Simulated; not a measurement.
# Amorphous As2Se3: valence band and core levels, part 5 of 7

Aim: make a small model of amorphous As2Se3 and see how disorder spreads its core levels and valence spectrum.

DFT, PBE, plane-wave PAW, scalar-relativistic; PAW set soft_1.

So far. Step 5 (Dynamics at 300 K): Beyond half the shortest lattice vector, 5.0 Å, g(r) counts periodic images.

## 6. Relaxing the atoms

The quenched cell is relaxed to a local minimum.

Input file input.yaml:

```yaml
crystal:
  lattice:
    - [9.9238207262, 0.0, 0.0]
    - [0.0, 9.9238207262, 0.0]
    - [0.0, 0.0, 9.9238207262]
  atoms:
    - { symbol: As, position: [0.5250937606, 1.0901040146, 0.6079859] }
    - { symbol: As, position: [0.2897529447, 0.4174417404, 0.8679422724] }
    - { symbol: As, position: [-0.1690452241, 0.9784023429, 0.8167641216] }
    - { symbol: As, position: [0.5662801648, 0.4290082828, 0.4186570291] }
    - { symbol: As, position: [0.1104062486, 0.5179656668, 0.6005863285] }
    - { symbol: As, position: [0.5183926187, 0.9756090212, 0.1181980175] }
    - { symbol: As, position: [0.0759201792, 0.6733257098, 0.0136822097] }
    - { symbol: As, position: [0.7880234184, 0.706269725, 0.5862620511] }
    - { symbol: As, position: [0.5536740051, 0.3700192953, 0.1048831663] }
    - { symbol: As, position: [0.0797155249, 0.0413075797, 0.8892262033] }
    - { symbol: As, position: [0.7529533198, 0.2376754847, 0.6027198038] }
    - { symbol: As, position: [0.323392856, 0.6165137248, 0.7125965174] }
    - { symbol: As, position: [0.3397825682, 0.2358582184, 0.3034854501] }
    - { symbol: As, position: [0.8101911044, 0.6840374868, 0.2595743846] }
    - { symbol: Se, position: [0.7547059358, 0.6675068089, 0.9901302384] }
    - { symbol: Se, position: [-0.0069977578, 1.1786956163, 0.5808584614] }
    - { symbol: Se, position: [0.5393207793, 0.4833395913, 0.6540351394] }
    - { symbol: Se, position: [-0.2168907362, 0.4487129093, 0.0536643605] }
    - { symbol: Se, position: [0.2827529974, 0.5518098417, 1.0755538948] }
    - { symbol: Se, position: [0.5071846382, 0.6197683965, 0.2936470767] }
    - { symbol: Se, position: [0.4783399809, 0.9373978777, 0.4108731604] }
    - { symbol: Se, position: [0.2377256169, 0.8375293585, -0.0812697923] }
    - { symbol: Se, position: [0.535592767, 0.9114663382, 0.7579843633] }
    - { symbol: Se, position: [0.0478630411, 0.4149254174, 0.8325592138] }
    - { symbol: Se, position: [-0.0310395884, 0.1919495215, 0.3512992052] }
    - { symbol: Se, position: [0.2537657012, 0.0545498247, 0.4496136843] }
    - { symbol: Se, position: [0.0248216651, 0.7445231096, 0.6034474702] }
    - { symbol: Se, position: [0.7570121051, 0.8830757796, 0.4076980363] }
    - { symbol: Se, position: [0.6680096806, 0.1562483843, 0.1435599175] }
    - { symbol: Se, position: [-0.0948526079, -0.0354509456, 1.0451414714] }
    - { symbol: Se, position: [0.7503156734, 0.2045011279, 0.8469548817] }
    - { symbol: Se, position: [1.1311391288, 0.3670742984, 0.2791182712] }
    - { symbol: Se, position: [0.0514577546, 0.7136727144, 0.2535188033] }
    - { symbol: Se, position: [0.8178451294, 0.4908437664, 0.4676896176] }
    - { symbol: Se, position: [0.2956838351, 0.0750936666, 0.1004069627] }
kpoints:
  mp_grid: { grid: [2, 2, 2] }
scf:
  occupations: { method: fermi_dirac, width: 0.03 }
  n_extra_bands: 25
hamiltonian:
  xc: pbe
  pseudopotentials: { kind: paw, paw: { folder: soft_1 } }
output:
  forces: true
relax:
  f_tol: 0.05
  max_steps: 60
```

Run with:

```bash
> dft run input.yaml --threads 8 --pin off --max-ram 23552MiB --backend cpu --events-out ev --progress --plain --runs-dir out
```

Numbers of over 12 decimals in the logs are rounded to 6 here.

Log:

```text
[...]
Crystal: 35 atoms, lattice volume = 977.320 Å³
Basis set: ecut = 420 eV, 19093 PW (Γ), exchange–correlation on 144×144×144 points (8 copies of the dense FFT grid, shifted against one another)
Bands: 298, of which v1, the nominal top of the filled ones, is band 273 counted from 1 (272 counted from 0)
Symmetry: 1 space group operations
[...]
k-points: 8
[...]
SCF iter   1: F=—  HF=-182839.674150 eV  |F-HF|=—  |Δ(HF+E_count)|=         —  Δρ=3.28e-2  dr2=3.88e1  ethr=3.10e-3  ⟨swp⟩=6.0  Hψ=8883  notcnv=0
[...]
SCF iter  10: F=-182833.314120 eV  HF=-182833.314161 eV  |F-HF|=4.13e-5  |Δ(HF+E_count)|=   3.25e-5  Δρ=4.43e-5  dr2=5.16e-5  ethr=1.14e-8  ⟨swp⟩=3.0  Hψ=8577  notcnv=0
SCF 1 converged in 10 iterations: F = -182833.314120 eV  dr2 = 5.16e-5
[...]
relax step   1: F+E_penalty+E_count = -182833.31411996 eV  Δ(F+E_penalty+E_count) = +0.000e0 eV  max|allowed force component| = 1.144e0 eV/Å  Δτ_max = 0.0000 Å  (10 SCF iters, dr2 threshold 6.25e-5 eV, accepted)
[...]
SCF iter   8: F=-182834.284327 eV  HF=-182834.284343 eV  |F-HF|=1.66e-5  |Δ(HF+E_count)|=   1.64e-5  Δρ=2.80e-5  dr2=2.04e-5  ethr=1.50e-8  ⟨swp⟩=2.0  Hψ=7195  notcnv=0
SCF 2 converged in 8 iterations: F = -182834.284327 eV  dr2 = 2.04e-5
relax step   2: F+E_penalty+E_count = -182834.28432660 eV  Δ(F+E_penalty+E_count) = -9.702e-1 eV  max|allowed force component| = 4.906e-1 eV/Å  Δτ_max = 0.1947 Å  (8 SCF iters, dr2 threshold 8.18e-5 eV, accepted)
SCF iter   1: F=—  HF=-182834.705439 eV  |F-HF|=—  |Δ(HF+E_count)|=         —  Δρ=8.12e-3  dr2=5.29e-1  ethr=1.10e-3  ⟨swp⟩=4.0  Hψ=4878  notcnv=0  defer=8
[...]
SCF iter   8: F=-182834.622821 eV  HF=-182834.622827 eV  |F-HF|=6.53e-6  |Δ(HF+E_count)|=   3.49e-6  Δρ=2.07e-5  dr2=8.79e-6  ethr=2.75e-9  ⟨swp⟩=4.0  Hψ=7897  notcnv=0
SCF 3 converged in 8 iterations: F = -182834.622821 eV  dr2 = 8.79e-6
relax step   3: F+E_penalty+E_count = -182834.62282091 eV  Δ(F+E_penalty+E_count) = -3.385e-1 eV  max|allowed force component| = 5.259e-1 eV/Å  Δτ_max = 0.1937 Å  (8 SCF iters, dr2 threshold 1.50e-5 eV, accepted)
[... from here on, the SCF cycles and remarks between the steps are left out ...]
relax step   4: F+E_penalty+E_count = -182835.00426484 eV  Δ(F+E_penalty+E_count) = -3.814e-1 eV  max|allowed force component| = 5.636e-1 eV/Å  Δτ_max = 0.1949 Å  (6 SCF iters, dr2 threshold 5.09e-5 eV, accepted)
relax step   5: F+E_penalty+E_count = -182835.30850148 eV  Δ(F+E_penalty+E_count) = -3.042e-1 eV  max|allowed force component| = 3.524e-1 eV/Å  Δτ_max = 0.2000 Å  (6 SCF iters, dr2 threshold 1.00e-4 eV, accepted)
relax step   6: F+E_penalty+E_count = -182835.51748935 eV  Δ(F+E_penalty+E_count) = -2.090e-1 eV  max|allowed force component| = 2.499e-1 eV/Å  Δτ_max = 0.2000 Å  (6 SCF iters, dr2 threshold 4.85e-5 eV, accepted)
relax step   7: F+E_penalty+E_count = -182835.66570558 eV  Δ(F+E_penalty+E_count) = -1.482e-1 eV  max|allowed force component| = 2.827e-1 eV/Å  Δτ_max = 0.1951 Å  (7 SCF iters, dr2 threshold 2.44e-5 eV, accepted)
relax step   8: F+E_penalty+E_count = -182835.77551642 eV  Δ(F+E_penalty+E_count) = -1.098e-1 eV  max|allowed force component| = 4.193e-1 eV/Å  Δτ_max = 0.1938 Å  (7 SCF iters, dr2 threshold 4.02e-5 eV, accepted)
relax step   9: F+E_penalty+E_count = -182835.85180059 eV  Δ(F+E_penalty+E_count) = -7.628e-2 eV  max|allowed force component| = 3.290e-1 eV/Å  Δτ_max = 0.1916 Å  (6 SCF iters, dr2 threshold 1.00e-4 eV, accepted)
relax step  10: F+E_penalty+E_count = -182835.91927341 eV  Δ(F+E_penalty+E_count) = -6.747e-2 eV  max|allowed force component| = 1.794e-1 eV/Å  Δτ_max = 0.1224 Å  (5 SCF iters, dr2 threshold 6.66e-5 eV, accepted)
relax step  11: F+E_penalty+E_count = -182835.95474460 eV  Δ(F+E_penalty+E_count) = -3.547e-2 eV  max|allowed force component| = 1.268e-1 eV/Å  Δτ_max = 0.0727 Å  (6 SCF iters, dr2 threshold 9.57e-6 eV, accepted)
relax step  12: F+E_penalty+E_count = -182835.98535209 eV  Δ(F+E_penalty+E_count) = -3.061e-2 eV  max|allowed force component| = 1.785e-1 eV/Å  Δτ_max = 0.1080 Å  (7 SCF iters, dr2 threshold 4.78e-6 eV, accepted)
relax step  13: F+E_penalty+E_count = -182836.01026080 eV  Δ(F+E_penalty+E_count) = -2.491e-2 eV  max|allowed force component| = 1.535e-1 eV/Å  Δτ_max = 0.1258 Å  (6 SCF iters, dr2 threshold 1.59e-5 eV, accepted)
relax step  14: F+E_penalty+E_count = -182836.03288237 eV  Δ(F+E_penalty+E_count) = -2.262e-2 eV  max|allowed force component| = 1.436e-1 eV/Å  Δτ_max = 0.0804 Å  (6 SCF iters, dr2 threshold 1.74e-5 eV, accepted)
relax step  15: F+E_penalty+E_count = -182836.05050166 eV  Δ(F+E_penalty+E_count) = -1.762e-2 eV  max|allowed force component| = 1.536e-1 eV/Å  Δτ_max = 0.0679 Å  (6 SCF iters, dr2 threshold 1.53e-5 eV, accepted)
relax step  16: F+E_penalty+E_count = -182836.06074189 eV  Δ(F+E_penalty+E_count) = -1.024e-2 eV  max|allowed force component| = 1.322e-1 eV/Å  Δτ_max = 0.0547 Å  (5 SCF iters, dr2 threshold 2.07e-5 eV, accepted)
relax step  17: F+E_penalty+E_count = -182836.06590202 eV  Δ(F+E_penalty+E_count) = -5.160e-3 eV  max|allowed force component| = 7.779e-2 eV/Å  Δτ_max = 0.0405 Å  (5 SCF iters, dr2 threshold 1.29e-5 eV, accepted)
SCF iter   1: F=—  HF=-182836.068808 eV  |F-HF|=—  |Δ(HF+E_count)|=         —  Δρ=8.98e-4  dr2=4.79e-3  ethr=9.56e-6  ⟨swp⟩=3.8  Hψ=4340  notcnv=0  defer=119
[...]
SCF iter   8: F=-182836.068465 eV  HF=-182836.068465 eV  |F-HF|=1.53e-8  |Δ(HF+E_count)|=   2.46e-8  Δρ=8.20e-7  dr2=1.29e-8  ethr=1.83e-11  ⟨swp⟩=4.0  Hψ=8486  notcnv=0
SCF 18 converged in 8 iterations: F = -182836.068465 eV  dr2 = 1.29e-8
relax step  18: F+E_penalty+E_count = -182836.06846507 eV  Δ(F+E_penalty+E_count) = -2.563e-3 eV  max|allowed force component| = 4.811e-2 eV/Å  Δτ_max = 0.0239 Å  (8 SCF iters, accepted)
SCF converged after 8 iterations
Free energy (F): -182836.068465 eV
[...]
Internal energy: -182836.068448 eV  (E = F + TS)
E sigma→0 (E₀):  -182836.068457 eV
Entropy (-TS):   -0.000017 eV (-0.000 meV/atom)
Fermi energy:    6.638268 eV
[...]
--- Forces (eV/Å), atoms counted from 1 ---
  atom   1  As    -0.00666052     0.00852887     0.00576766
  atom   2  As     0.00633781    -0.01948665    -0.01522955
  atom   3  As    -0.00729158     0.00274109     0.00711500
  atom   4  As    -0.03122870    -0.01357073     0.02181128
  atom   5  As     0.02061991     0.01690010    -0.00829140
  atom   6  As    -0.01837481    -0.00108595     0.00194043
  atom   7  As    -0.00013930     0.01708282     0.01124387
  atom   8  As     0.03253512     0.00272581     0.00825447
  atom   9  As    -0.00887330    -0.01448710    -0.01546892
  atom  10  As     0.01461883    -0.01331038     0.00430925
  atom  11  As    -0.01380703    -0.00630322     0.00612832
  atom  12  As     0.04811419    -0.01189028    -0.03310849
  atom  13  As     0.02961353     0.00703222     0.02441828
  atom  14  As     0.02569267     0.00091695    -0.01308519
  atom  15  Se    -0.00581143    -0.01334079     0.00826026
  atom  16  Se     0.02172386    -0.00819826    -0.00142900
  atom  17  Se    -0.04598615     0.01065827     0.01270572
  atom  18  Se    -0.00785658     0.00772536    -0.00084764
  atom  19  Se    -0.00179070    -0.00638707     0.03102909
  atom  20  Se    -0.00882645     0.00683045     0.00765055
  atom  21  Se     0.00101982     0.00177158     0.00363288
  atom  22  Se    -0.01564030    -0.00070865    -0.00039794
  atom  23  Se     0.00422487     0.00143954     0.00835808
  atom  24  Se    -0.01587181    -0.00706139     0.02168056
  atom  25  Se    -0.00895673    -0.02315218    -0.00351809
  atom  26  Se    -0.00943811     0.00008964     0.00036993
  atom  27  Se    -0.02832708     0.00081894    -0.00042669
  atom  28  Se     0.00321660    -0.00830503     0.00585095
  atom  29  Se     0.01953931     0.01418245    -0.00331278
  atom  30  Se    -0.00085824     0.01090888    -0.01957882
  atom  31  Se     0.00232097     0.01361153    -0.00840501
  atom  32  Se     0.00298737     0.01338234    -0.01363189
  atom  33  Se    -0.00512312    -0.00702662    -0.01383823
  atom  34  Se     0.01341703     0.02144774     0.00393009
  atom  35  Se    -0.00511436    -0.00447993    -0.04386910
  max |Σ_I F_I| component: 1.79e-5 eV/Å
--- Relaxed structure (18 steps of the walk, 18 accepted, 0 SCFs on fresh bases) ---
  F+E_penalty+E_count = -182836.06846507 eV   max|allowed force component| = 4.811e-2 eV/Å
  atoms:
    - { symbol: As, position: [0.527102, 1.082373, 0.633284] }
    - { symbol: As, position: [0.278524, 0.381579, 0.825367] }
    - { symbol: As, position: [-0.180595, 0.981621, 0.892610] }
    - { symbol: As, position: [0.610878, 0.417129, 0.448349] }
    - { symbol: As, position: [0.167098, 0.557320, 0.546582] }
    - { symbol: As, position: [0.538461, 1.037784, 0.164199] }
    - { symbol: As, position: [0.064768, 0.657216, -0.020232] }
    - { symbol: As, position: [0.808042, 0.734041, 0.572312] }
    - { symbol: As, position: [0.548657, 0.402013, 0.088080] }
    - { symbol: As, position: [0.086195, 0.039851, 0.911633] }
    - { symbol: As, position: [0.743574, 0.216757, 0.630109] }
    - { symbol: As, position: [0.345688, 0.602095, 0.727377] }
    - { symbol: As, position: [0.299472, 0.227781, 0.351068] }
    - { symbol: As, position: [0.803187, 0.663421, 0.226298] }
    - { symbol: Se, position: [0.716168, 0.733659, 1.002177] }
    - { symbol: Se, position: [-0.060370, 1.072840, 0.618048] }
    - { symbol: Se, position: [0.570956, 0.544497, 0.655816] }
    - { symbol: Se, position: [-0.238025, 0.495971, -0.014323] }
    - { symbol: Se, position: [0.226759, 0.484892, 1.041113] }
    - { symbol: Se, position: [0.503336, 0.557423, 0.274680] }
    - { symbol: Se, position: [0.477534, 0.951001, 0.407595] }
    - { symbol: Se, position: [0.223533, 0.837476, -0.083524] }
    - { symbol: Se, position: [0.575169, 0.878167, 0.729839] }
    - { symbol: Se, position: [0.062923, 0.411850, 0.713759] }
    - { symbol: Se, position: [-0.050425, 0.115300, 0.379896] }
    - { symbol: Se, position: [0.238115, 0.00542151, 0.420948] }
    - { symbol: Se, position: [0.054936, 0.772483, 0.592040] }
    - { symbol: Se, position: [0.764127, 0.869658, 0.368339] }
    - { symbol: Se, position: [0.682964, 0.233545, 0.209086] }
    - { symbol: Se, position: [-0.055417, 0.021611, 1.099789] }
    - { symbol: Se, position: [0.711334, 0.208373, 0.871619] }
    - { symbol: Se, position: [1.074232, 0.317664, 0.335159] }
    - { symbol: Se, position: [0.048996, 0.699309, 0.219360] }
    - { symbol: Se, position: [0.844065, 0.502855, 0.466118] }
    - { symbol: Se, position: [0.336325, 0.155796, 0.114479] }
```

Wall time 8 min (8 threads of Arm Neoverse V1, shared host); peak memory 9.3 GiB.

The steps of the relaxation:

```csv
step,energy less that of the first step (eV),largest force component (eV/Å)
1,0.0000,1.1440
2,-0.9702,0.4906
3,-1.3087,0.5259
4,-1.6901,0.5636
5,-1.9944,0.3524
6,-2.2034,0.2499
7,-2.3516,0.2827
8,-2.4614,0.4193
9,-2.5377,0.3290
10,-2.6052,0.1794
11,-2.6406,0.1268
12,-2.6712,0.1785
13,-2.6961,0.1535
14,-2.7188,0.1436
15,-2.7364,0.1536
16,-2.7466,0.1322
17,-2.7518,0.0778
18,-2.7543,0.0481
```

The atoms that moved most (Å):

```csv
atom,dx,dy,dz,length
Se16,-0.530,-1.050,0.369,1.233
Se24,0.149,-0.031,-1.179,1.189
Se29,0.148,0.767,0.650,1.017
Se32,-0.565,-0.490,0.556,0.932
Se19,-0.556,-0.664,-0.342,0.931
Se35,0.403,0.801,0.140,0.908
Se30,0.391,0.566,0.542,0.876
As5,0.563,0.391,-0.536,0.870
```

Final coordinates:

```cif
data_structure
_symmetry_space_group_name_H-M 'P 1'
_symmetry_Int_Tables_number 1
_cell_length_a 9.9238
_cell_length_b 9.9238
_cell_length_c 9.9238
_cell_angle_alpha 90.000
_cell_angle_beta 90.000
_cell_angle_gamma 90.000
_cell_volume 977.32
loop_
_atom_site_label
_atom_site_type_symbol
_atom_site_fract_x
_atom_site_fract_y
_atom_site_fract_z
_atom_site_occupancy
As1 As 0.52710 0.08237 0.63328 1
As2 As 0.27852 0.38158 0.82537 1
As3 As 0.81941 0.98162 0.89261 1
As4 As 0.61088 0.41713 0.44835 1
As5 As 0.16710 0.55732 0.54658 1
As6 As 0.53846 0.03778 0.16420 1
As7 As 0.06477 0.65722 0.97977 1
As8 As 0.80804 0.73404 0.57231 1
As9 As 0.54866 0.40201 0.08808 1
As10 As 0.08620 0.03985 0.91163 1
As11 As 0.74357 0.21676 0.63011 1
As12 As 0.34569 0.60209 0.72738 1
As13 As 0.29947 0.22778 0.35107 1
As14 As 0.80319 0.66342 0.22630 1
Se15 Se 0.71617 0.73366 0.00218 1
Se16 Se 0.93963 0.07284 0.61805 1
Se17 Se 0.57096 0.54450 0.65582 1
Se18 Se 0.76197 0.49597 0.98568 1
Se19 Se 0.22676 0.48489 0.04111 1
Se20 Se 0.50334 0.55742 0.27468 1
Se21 Se 0.47753 0.95100 0.40760 1
Se22 Se 0.22353 0.83748 0.91648 1
Se23 Se 0.57517 0.87817 0.72984 1
Se24 Se 0.06292 0.41185 0.71376 1
Se25 Se 0.94957 0.11530 0.37990 1
Se26 Se 0.23812 0.00542 0.42095 1
Se27 Se 0.05494 0.77248 0.59204 1
Se28 Se 0.76413 0.86966 0.36834 1
Se29 Se 0.68296 0.23355 0.20909 1
Se30 Se 0.94458 0.02161 0.09979 1
Se31 Se 0.71133 0.20837 0.87162 1
Se32 Se 0.07423 0.31766 0.33516 1
Se33 Se 0.04900 0.69931 0.21936 1
Se34 Se 0.84407 0.50286 0.46612 1
Se35 Se 0.33633 0.15580 0.11448 1
```

This step gave:

- free energy: -182836.0685 eV
- Fermi energy: 6.638 eV
- gap by band count: 0.5752 eV

The relaxation ends 79 meV an atom lower, with a largest force component of 0.048 eV/Å.

(Continued in part 6 of 7.)

[Logs are printed without paths, hosts, clocks, repeated set-up lines and the standing remarks that a program may print on its own settings, such as how far it seeks lower states.]

[Hosts, paths, dates, database ids (printed as entryN), source tags and the programs' standing remarks are cut or masked in the printed files.]

[Maps of the electrostatic potential energy from the program leave out the sawtooth potential of an applied field or a dipole correction, so their vacuum need not be flat; work functions include it.]
